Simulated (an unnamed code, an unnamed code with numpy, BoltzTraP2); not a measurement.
# Carriers in LuAs (invented, zincblende type), part 2 of 3

Aim: where do the bands of LuAs (invented, zincblende type) have their extrema, how heavy are electrons and holes, and what Seebeck coefficient follows?

unnamed code; DFT LDA, scalar-relativistic, plane waves, PAW.

So far, gap on the ground-state mesh (eV): step 2 (a first look on a coarse mesh) 1.04; step 3 (rough relaxation) 1.47; step 5 (tighter thresholds) 1.47. The relaxed cell has a = 6.194 Å (conventional setting).

## (6) Bands over the whole zone

A mesh of 18×18×18 points at fixed density shows where the extrema lie and feeds the interpolation.

File input.yaml:

```yaml
crystal:
  lattice:
    - [0.0, 3.0971923875, 3.0971923875]
    - [3.0971923875, 0.0, 3.0971923875]
    - [3.0971923875, 3.0971923875, 0.0]
  atoms:
    - { symbol: Lu, position: [0.0, 0.0, 0.0] }
    - { symbol: As, position: [0.75, 0.75, 0.75] }
kpoints:
  mp_grid: { grid: [8, 8, 8] }
  band_path:
    path:
      - [[0.0, 0.0, 0.0], [-0.5, -0.5, 0.0], [-0.375, -0.375, 0.25]]
      - [[-0.375, 0.0, 0.375], [0.0, 0.0, 0.0], [0.0, 0.0, 0.5], [-0.5, -0.25, 0.25], [-0.5, -0.5, 0.0]]
    npoints: 8
hamiltonian:
  xc: lda
scf:
  occupations: { method: gaussian, width: 0.01 }
  n_extra_bands: 8
output:
  eigenvalues: true
  boltztrap: { nscf_kmesh: [18, 18, 18] }
checkpoint:
  read: start.run
  write: ck
  compress: false
  write_wavefunctions: false
  write_every: 100000
```

The run is started by

```console
> dft run input.yaml --threads 2 --pin off --max-ram 5120MiB --backend cpu --events-out ev --progress --plain --runs-dir out
```

Numbers of over 12 decimals in the logs are rounded to 6 here.

Output:

```text
[...]
Crystal: 2 atoms, lattice volume = 59.420 Å³
Basis set: ecut = 420 eV, 1211 PW (Γ)
Bands: 28, of which v1, the nominal top of the filled ones, is band 20 counted from 1 (19 counted from 0)
Symmetry: 24 space group operations
[...]
k-points: 29 of 512 (time reversal used)
[...]
Stability of the state it starts from, as read at its close in the unpolarized treatment: not read negative (Ritz values of 1 − χ₀K, real part plus size of imaginary part, from 1.1 to 2.8, by its mixing steps under the symmetry group of the SCF that read it)
[...]
SCF iter   1: F=—  HF=-19268.371733 eV  |F-HF|=—  |Δ(HF+E_count)|=         —  Δρ=6.56e-7  dr2=1.28e-10  ethr=1.44e-8  ⟨swp⟩=5.3  Hψ=7607  notcnv=0
eigensolver tolerance schedule: the retry pair's looser diagonalisation over-reported the residual by 45057.31 of it (diagonalisation noise at 0.27 of the residual, at the tolerance the schedule requests for it); recorded, not acted on — ethr = c·dr2/N_el stays at c = 1.0e-1
[...]
SCF iter   2: F=-19268.371733 eV  HF=-19268.371733 eV  |F-HF|=3.97e-10  |Δ(HF+E_count)|=   7.73e-7  Δρ=4.99e-7  dr2=1.71e-10  ethr=1.00e-12  ⟨swp⟩=7.8  Hψ=4448  notcnv=0
SCF 1 converged in 2 iterations: F = -19268.371733 eV  dr2 = 1.71e-10
[...]
NSCF: frozen V_eff on 50 k-points
[...]
SCF converged after 2 iterations
Free energy (F): -19268.371733 eV
[...]
Internal energy: -19268.371733 eV  (E = F + TS)
E sigma→0 (E₀):  -19268.371733 eV
Fermi energy:    8.930030 eV
[...]
--- Band table (eV; the first three rows and the last of 29) ---
  k-point 0: bands = [... 16 lower, 4.2094, 7.4352, 7.4352, 7.4352, 10.7826, 11.8231, 11.8231, 15.8729, ... 4 higher]
  k-point 1: bands = [... 16 lower, 4.2117, 7.0366, 7.4934, 7.4934, 11.4564, 11.7147, 11.7147, 15.2374, ... 4 higher]
  k-point 2: bands = [... 16 lower, 4.2151, 6.4068, 7.6168, 7.6168, 11.6427, 11.6427, 12.5789, 13.8034, ... 4 higher]
  k-point 28: bands = [... 16 lower, 4.2156, 6.5288, 6.6988, 8.0766, 9.8633, 11.7449, 12.4815, 13.2534, ... 4 higher]
```

Elapsed: 16 s, on 2 threads of Arm Neoverse V2, shared host; peak memory 0.41 GiB; 31 s of CPU time.

Electronic bands along the path, in eV, zero at the Fermi level of the run; v1 is the highest filled band, c1 the lowest empty one:

| point | v4 | v3 | v2 | v1 | c1 | c2 | c3 | c4 |
| --- | --- | --- | --- | --- | --- | --- | --- | --- |
| Γ | -4.72 | -1.50 | -1.50 | -1.50 | 1.85 | 2.89 | 2.89 | 6.94 |
| halfway | -4.71 | -2.74 | -1.19 | -1.19 | 1.54 | 3.38 | 4.66 | 4.96 |
| X | -4.71 | -3.31 | -0.73 | -0.73 | 0.73 | 2.36 | 4.00 | 4.10 |
| halfway | -4.71 | -3.18 | -1.06 | -0.77 | 0.80 | 2.53 | 3.64 | 4.37 |
| U | -4.72 | -2.83 | -1.71 | -0.85 | 1.05 | 2.92 | 3.19 | 4.84 |
| jump to K | -4.72 | -2.83 | -1.71 | -0.85 | 1.05 | 2.92 | 3.19 | 4.84 |
| halfway | -4.71 | -2.63 | -1.49 | -1.21 | 2.32 | 3.07 | 3.72 | 4.78 |
| Γ | -4.72 | -1.50 | -1.50 | -1.50 | 1.85 | 2.89 | 2.89 | 6.94 |
| halfway | -4.71 | -2.52 | -1.31 | -1.31 | 2.71 | 2.71 | 3.65 | 4.87 |
| L | -4.72 | -3.05 | -1.20 | -1.20 | 2.70 | 3.29 | 3.29 | 4.49 |
| halfway | -4.72 | -2.75 | -1.80 | -1.01 | 1.75 | 2.92 | 3.27 | 5.07 |
| W | -4.71 | -2.40 | -2.23 | -0.85 | 0.93 | 2.81 | 3.55 | 4.32 |
| halfway | -4.71 | -3.05 | -1.32 | -0.80 | 0.84 | 2.62 | 3.67 | 4.21 |
| X | -4.71 | -3.31 | -0.73 | -0.73 | 0.73 | 2.36 | 4.00 | 4.10 |

The path shows a direct gap of 1.47 eV (valence top at X, conduction bottom at X).

## (7) Effective masses

The curvature is taken from levels at small steps around each extremum, in 13 directions and at two step lengths.

input.yaml, the sections that differ from step 6:

```yaml
kpoints:
  mp_grid: { grid: [8, 8, 8] }
output:
  eigenvalues: true
  eigenstates:
    kpoints:
      - [0.0, -0.5, -0.5]
      - [0.0, -0.496056532, -0.496056532]
      - [0.003943468, -0.5, -0.496056532]
      - [0.003943468, -0.496056532, -0.5]
      - [0.002788453, -0.497211547, -0.494423094]
      - [-0.002788453, -0.497211547, -0.5]
      - [0.002788453, -0.494423094, -0.497211547]
      - [-0.002788453, -0.5, -0.497211547]
      [... 98 more points cut here ...]
# crystal, hamiltonian, scf, checkpoint: as in step 6
```

Output:

```text
[...]
Crystal: 2 atoms, lattice volume = 59.420 Å³
Basis set: ecut = 420 eV, 1211 PW (Γ)
Bands: 28, of which v1, the nominal top of the filled ones, is band 20 counted from 1 (19 counted from 0)
Symmetry: 24 space group operations
[...]
k-points: 29 of 512 (time reversal used)
[...]
SCF iter   2: F=-19268.371733 eV  HF=-19268.371733 eV  |F-HF|=3.97e-10  |Δ(HF+E_count)|=   7.73e-7  Δρ=4.99e-7  dr2=1.71e-10  ethr=1.00e-12  ⟨swp⟩=7.8  Hψ=4448  notcnv=0
SCF 1 converged in 2 iterations: F = -19268.371733 eV  dr2 = 1.71e-10
[...]
SCF converged after 2 iterations
Free energy (F): -19268.371733 eV
[...]
Internal energy: -19268.371733 eV  (E = F + TS)
E sigma→0 (E₀):  -19268.371733 eV
Fermi energy:    8.930030 eV
[...]
--- Band table (eV; the first three rows and the last of 29) ---
  k-point 0: bands = [... 16 lower, 4.2094, 7.4352, 7.4352, 7.4352, 10.7826, 11.8231, 11.8231, 15.8729, ... 4 higher]
  k-point 1: bands = [... 16 lower, 4.2117, 7.0366, 7.4934, 7.4934, 11.4564, 11.7147, 11.7147, 15.2374, ... 4 higher]
  k-point 2: bands = [... 16 lower, 4.2151, 6.4068, 7.6168, 7.6168, 11.6427, 11.6427, 12.5789, 13.8034, ... 4 higher]
  k-point 28: bands = [... 16 lower, 4.2156, 6.5288, 6.6988, 8.0766, 9.8633, 11.7449, 12.4815, 13.2534, ... 4 higher]
```

Elapsed: 9.5 s, on 2 threads; peak memory 0.35 GiB.

This step gave:

```
gap                             : 1.466 eV
least direct gap at the extrema : 1.466 eV
```

Principal masses from central differences at 0.008 and 0.03 1/Å; none where several bands meet, where no mass tensor could be fitted or where the gap at the point is too small for a parabola. Band extrema:

| band | point | k1 | k2 | k3 | valleys in the zone | degeneracy | E - E_VBM (eV) | direct gap there (eV) | m1 (m_e) | m2 (m_e) | m3 (m_e) | DOS mass of one valley (m_e) | conductivity mass (m_e) | non-parabolicity (1/eV) |
| --- | --- | --- | --- | --- | --- | --- | --- | --- | --- | --- | --- | --- | --- | --- |
| conduction | X | 0 | -0.5 | -0.5 | 3 | 1 | 1.466 | 1.466 | 1.65 | 1.84 | 1.84 | 1.77 | 1.77 | - |
| valence | X | 0 | -0.5 | -0.5 | 3 | 2 | 0 | 1.466 | - | - | - | - | - | - |

Cartesian directions of the cell. Directional masses, by row:

| band | point | branch from the edge | offset from the edge (eV) | m along 100 (m_e) | m along 010 (m_e) | m along 001 (m_e) | m along 110 (m_e) | m along 101 (m_e) | m along 011 (m_e) | m along 111 (m_e) |
| --- | --- | --- | --- | --- | --- | --- | --- | --- | --- | --- |
| conduction | X | 1 | 0 | 1.67 | 1.85 | 1.85 | 1.73 | 1.73 | 1.84 | 1.76 |
| valence | X | 1 | 0 | 1.4 | 2.94 | 2.94 | 1.9 | 1.9 | 3.52 | 2.34 |
| valence | X | 2 | 0 | 1.4 | 0.336 | 0.336 | 0.542 | 0.542 | 0.33 | 0.443 |

The band alignment (eV, zero at the valence-band maximum):

|  | energy (eV) |
| --- | --- |
| conduction X | 1.47 |
| valence X | 0.00 |
| valence X | 0.00 |

The refined gap is 1.466 eV, within a few meV of the value on the ground-state mesh. Spin–orbit coupling is left out, and with these heavy atoms it can move the edges and change the masses.

## (8) Boltzmann transport at constant relaxation time

Boltzmann transport with one relaxation time: doping only moves the chemical potential, and τ drops out of the Seebeck and Hall coefficients.

This step: DFT LDA, scalar-relativistic, plane waves, PAW (unnamed code with numpy post-processing).

This step gave:

| Quantity | Value |
| --- | --- |
| hole density-of-states mass at 300 K | 6.3 m_e, all valleys |
| electron density-of-states mass at 300 K | 3.25 m_e, all valleys; rough where light |
| gap used | 1.466 eV |

Rigid bands, constant relaxation time; rows that the mesh does not resolve are left out; x, y and z agree. Transport, by row, the first 40 of 48 rows:

| T (K) | doping (cm^-3, + holes) | mu - E_VBM (eV) | S x (uV/K) | sigma/tau x (1/(Ω m s)) | kappa_e/tau x (W/(m K s)) | S² sigma/tau x (W/(m K² s)) | R_H, B along z (cm³/C) | Lorenz number (1e-8 V²/K²) | conductivity mass (m_e) | minority/majority carriers | mean S with tau ~ 1/DOS (uV/K) |
| --- | --- | --- | --- | --- | --- | --- | --- | --- | --- | --- | --- |
| 300 | -1.00e21 | 1.578 | -93.4 | 2.33e19 | 1.58e14 | 2.03e11 | -0.00495 | 2.27 | 1.21 | 1.20e-27 | -62.9 |
| 300 | -3.00e20 | 1.504 | -170 | 6.54e18 | 4.04e13 | 1.89e11 | -0.0181 | 2.06 | 1.29 | 7.10e-26 | -137.1 |
| 300 | -1.00e20 | 1.463 | -257.7 | 2.11e18 | 1.23e13 | 1.40e11 | -0.056 | 1.95 | 1.34 | 1.10e-24 | -223.2 |
| 300 | -3.00e19 | 1.427 | -359.2 | 6.23e17 | 3.57e12 | 8.04e10 | -0.189 | 1.91 | 1.36 | 1.40e-23 | -323.5 |
| 300 | -1.00e19 | 1.397 | -453.3 | 2.07e17 | 1.18e12 | 4.25e10 | -0.567 | 1.9 | 1.36 | 1.30e-22 | -417.1 |
| 300 | -3.00e18 | 1.366 | -556.8 | 6.19e16 | 3.52e11 | 1.92e10 | -1.89 | 1.89 | 1.37 | 1.50e-21 | -520.5 |
| 300 | -1.00e18 | 1.337 | -651.4 | 2.06e16 | 1.17e11 | 8.75e9 | -5.68 | 1.89 | 1.37 | 1.40e-20 | -615 |
| 300 | -1.00e17 | 1.278 | -849.8 | 2.06e15 | 1.17e10 | 1.49e9 | -56.8 | 1.89 | 1.37 | 1.40e-18 | -813.4 |
| 300 | 1.00e17 | 0.2142 | 928.5 | 1.35e15 | 7.36e9 | 1.16e9 | 109 | 1.82 | 2.09 | 1.40e-18 | 862 |
| 300 | 1.00e18 | 0.1547 | 730.1 | 1.35e16 | 7.36e10 | 7.19e9 | 10.9 | 1.82 | 2.09 | 1.40e-20 | 663.6 |
| 300 | 3.00e18 | 0.1262 | 635.5 | 4.05e16 | 2.21e11 | 1.63e10 | 3.64 | 1.82 | 2.09 | 1.50e-21 | 569 |
| 300 | 1.00e19 | 0.095 | 532 | 1.35e17 | 7.36e11 | 3.81e10 | 1.09 | 1.82 | 2.09 | 1.40e-22 | 465.5 |
| 300 | 3.00e19 | 0.0661 | 437.8 | 4.03e17 | 2.21e12 | 7.73e10 | 0.364 | 1.82 | 2.1 | 1.50e-23 | 371.5 |
| 300 | 1.00e20 | 0.0336 | 336 | 1.33e18 | 7.35e12 | 1.51e11 | 0.11 | 1.84 | 2.11 | 1.30e-24 | 269.9 |
| 300 | 3.00e20 | 0.0014 | 246.6 | 3.92e18 | 2.20e13 | 2.38e11 | 0.037 | 1.87 | 2.16 | 1.20e-25 | 181.3 |
| 300 | 1.00e21 | -0.0416 | 159.1 | 1.22e19 | 7.13e13 | 3.08e11 | 0.0115 | 1.95 | 2.31 | 6.90e-27 | 96.2 |
| 600 | -1.00e21 | 1.559 | -158.2 | 2.38e19 | 2.83e14 | 5.96e11 | -0.00462 | 1.98 | 1.18 | 1.10e-13 | -125.8 |
| 600 | -3.00e20 | 1.465 | -251.4 | 6.91e18 | 8.01e13 | 4.36e11 | -0.0164 | 1.93 | 1.22 | 2.30e-12 | -211.9 |
| 600 | -1.00e20 | 1.399 | -343 | 2.27e18 | 2.60e13 | 2.67e11 | -0.0502 | 1.91 | 1.24 | 2.40e-11 | -302 |
| 600 | -3.00e19 | 1.334 | -445.7 | 6.78e17 | 7.72e12 | 1.35e11 | -0.168 | 1.9 | 1.25 | 2.90e-10 | -404.1 |
| 600 | -1.00e19 | 1.276 | -540.1 | 2.26e17 | 2.57e12 | 6.58e10 | -0.506 | 1.9 | 1.25 | 2.60e-9 | -498.3 |
| 600 | -3.00e18 | 1.213 | -643.8 | 6.77e16 | 7.69e11 | 2.80e10 | -1.69 | 1.89 | 1.25 | 3.00e-8 | -601.9 |
| 600 | -1.00e18 | 1.156 | -738.4 | 2.26e16 | 2.56e11 | 1.23e10 | -5.07 | 1.89 | 1.25 | 2.70e-7 | -696.5 |
| 600 | -1.00e17 | 1.037 | -936.8 | 2.26e15 | 2.58e10 | 1.98e9 | -50.7 | 1.9 | 1.25 | 2.70e-5 | -894.9 |
| 600 | 1.00e17 | 0.4927 | 1026 | 1.06e15 | 1.00e10 | 1.12e9 | 125 | 1.58 | 2.65 | 2.70e-5 | 965.7 |
| 600 | 1.00e18 | 0.3737 | 827.5 | 1.06e16 | 9.75e10 | 7.27e9 | 12.5 | 1.53 | 2.65 | 2.70e-7 | 767.8 |
| 600 | 3.00e18 | 0.3168 | 732.8 | 3.18e16 | 2.92e11 | 1.71e10 | 4.17 | 1.53 | 2.65 | 3.00e-8 | 673.2 |
| 600 | 1.00e19 | 0.2545 | 629.1 | 1.06e17 | 9.74e11 | 4.20e10 | 1.25 | 1.53 | 2.66 | 2.70e-9 | 569.5 |
| 600 | 3.00e19 | 0.1975 | 534.6 | 3.18e17 | 2.92e12 | 9.09e10 | 0.417 | 1.53 | 2.66 | 2.90e-10 | 475.1 |
| 600 | 1.00e20 | 0.1345 | 431.4 | 1.06e18 | 9.71e12 | 1.96e11 | 0.125 | 1.53 | 2.67 | 2.60e-11 | 372.4 |
| 600 | 3.00e20 | 0.0756 | 338.3 | 3.13e18 | 2.89e13 | 3.58e11 | 0.042 | 1.54 | 2.7 | 2.80e-12 | 280.5 |
| 600 | 1.00e21 | 0.0061 | 239.3 | 1.01e19 | 9.43e13 | 5.77e11 | 0.0128 | 1.56 | 2.8 | 2.20e-13 | 186.2 |
| 900 | -1.00e21 | 1.529 | -196.6 | 2.41e19 | 3.80e14 | 9.31e11 | -0.00433 | 1.75 | 1.17 | 7.50e-9 | -173 |
| 900 | -3.00e20 | 1.409 | -296 | 7.10e18 | 1.11e14 | 6.23e11 | -0.0151 | 1.73 | 1.19 | 1.20e-7 | -264.8 |
| 900 | -1.00e20 | 1.317 | -389.4 | 2.35e18 | 3.66e13 | 3.57e11 | -0.0459 | 1.73 | 1.2 | 1.20e-6 | -356 |
| 900 | -3.00e19 | 1.22 | -492.6 | 7.04e17 | 1.09e13 | 1.71e11 | -0.154 | 1.73 | 1.2 | 1.30e-5 | -458.6 |
| 900 | -1.00e19 | 1.134 | -587.1 | 2.35e17 | 3.68e12 | 8.09e10 | -0.462 | 1.74 | 1.2 | 1.20e-4 | -552.9 |
| 900 | -3.00e18 | 1.041 | -689.7 | 7.05e16 | 1.23e12 | 3.35e10 | -1.54 | 1.94 | 1.2 | 0.0014 | -656.2 |
| 900 | -1.00e18 | 0.9564 | -775.2 | 2.38e16 | 7.76e11 | 1.43e10 | -4.5 | 3.61 | 1.2 | 0.012 | -747.7 |
| 900 | -1.00e17 | 0.8187 | -655.5 | 4.66e15 | 2.15e12 | 2.00e9 | -16.3 | 51.2 | - | 0.42 | -821.2 |

Mean of the diagonal. The Seebeck coefficient by p-type doping:

| p-type doping (cm^-3) | 300 K (μV/K) | 600 K (μV/K) | 900 K (μV/K) |
| --- | --- | --- | --- |
| 1.0e17 | 928 | 1026 | -33 |
| 1.0e18 | 730 | 828 | 811 |
| 3.0e18 | 636 | 733 | 772 |
| 1.0e19 | 532 | 629 | 675 |
| 3.0e19 | 438 | 535 | 581 |
| 1.0e20 | 336 | 431 | 477 |
| 3.0e20 | 247 | 338 | 383 |
| 1.0e21 | 159 | 239 | 281 |

Density of states against energy, zero at the valence-band maximum; read off at these points:

| energy (eV) | density of states (states/eV/cell) |
| --- | --- |
| -1.40 | 0.877 |
| -1.20 | 1.25 |
| -1.00 | 1.59 |
| -0.80 | 1.98 |
| -0.60 | 5.48 |
| -0.44 | 4.77 |
| -0.40 | 4.7 |
| -0.20 | 4.44 |
| 0.00 | 0.176 |
| 0.20 | 0 |
| 0.40 | 0 |
| 0.60 | 0 |
| 0.80 | 0 |
| 1.00 | 0 |
| 1.20 | 0 |
| 1.40 | 0 |
| 1.60 | 0.778 |
| 1.68 | 1.21 |
| 1.80 | 1.14 |
| 2.00 | 1.03 |
| 2.20 | 1.02 |
| 2.40 | 0.980 |
| 2.60 | 0.99 |
| 2.80 | 1.14 |

Settings: bands on 18×18×18 points, 1247 star functions (5 a point), sums on 108×108×108; no shift of the gap.

The thermal density-of-states mass of electrons, 3.2 mₑ, agrees with 3.7 mₑ from the curvature and the valley count.

## (9) BoltzTraP2

BoltzTraP2 reads the same dense bands, as an independent check.

This step: DFT LDA, scalar-relativistic, plane waves, PAW; rigid bands, constant relaxation time (BoltzTraP2 26.3.1).

The run is started by

```console
> btp2 -vv -n 2 interpolate -m 3 -e -0.1 -E 0.1 boltztrap.boltztrap
> btp2 -vv -n 2 integrate interpolation.bt2 200:900:200
```

Output:

```text
[... loader messages cut ...]
INFO    │ successfully loaded a VASP calculation
INFO    │ Fermi energy: 0.328173
INFO    │ Number of independent second-order linear response tensors: 1
INFO    │ Nvalence (before BANDANA) = 40.0
INFO    │ BANDANA output
INFO    │ 17 0.206642 0.273239 True
INFO    │ 18 0.246604 0.301231 True
INFO    │ 19 0.273239 0.301231 True
INFO    │ 20 0.355112 0.439018 True
INFO    │ 21 0.414909 0.460894 True
INFO    │ Nvalence (after BANDANA chops off low and high lying bands) = 6.0
INFO    │ there are 195 irreducible k points in the input
INFO    │ 585 irreducible k points have been requested
INFO    │ 48 unique rotations
INFO    │ 28080 total k points in the sphere
INFO    │ 729 irreducible k points have been generated
INFO    │ the interpolation took 0.186 s
INFO    │ about to save the results to <dir>
INFO    │ saving the results took 0.036 s
INFO    │ successfully loaded a BT2 calculation
INFO    │ Fermi energy: 0.328173
INFO    │ sucessfully loaded interpolation.bt2
INFO    │ rebuilding the bands took 0.346 s
INFO    │ computing the DOS took 0.215 s
INFO    │ smoothing the DOS took 0.000758 s
INFO    │ Temperatures: [200. 400. 600. 800.]
INFO    │ Fermi level from DFT: 0.328173
INFO    │ Refined Fermi level: 0.328173
INFO    │ Intrinsic chemical potential for each T: [0.32817254 0.32817254 0.32817254 0.32817254]
INFO    │ Chemical potentials: [0.22994161 0.23025797 0.23057433 0.2308907  0.23120706 0.23152343
INFO    │  ...
INFO    │ computing the FD moments took 0.257 s
INFO    │ trace output file: interpolation.trace
INFO    │ conductivity/seebeck output file: interpolation.condtens
INFO    │ Hall coefficient output file: interpolation.halltens
INFO    │ JSON output file: interpolation.btj
```

Elapsed: 4.3 s, on 2 threads; peak memory 0.41 GiB; 4.5 s of CPU time.

[end of part 2 of 3]

[Launcher and loader lines and one remark on files are left out of these logs.]

[Logs are printed without paths, hosts, clocks, repeated set-up lines and the standing remarks that a program may print on its own settings, such as how far it seeks lower states.]

[Hosts, paths, dates, database ids (printed as entryN), source tags and the programs' standing remarks are cut or masked in the printed files.]
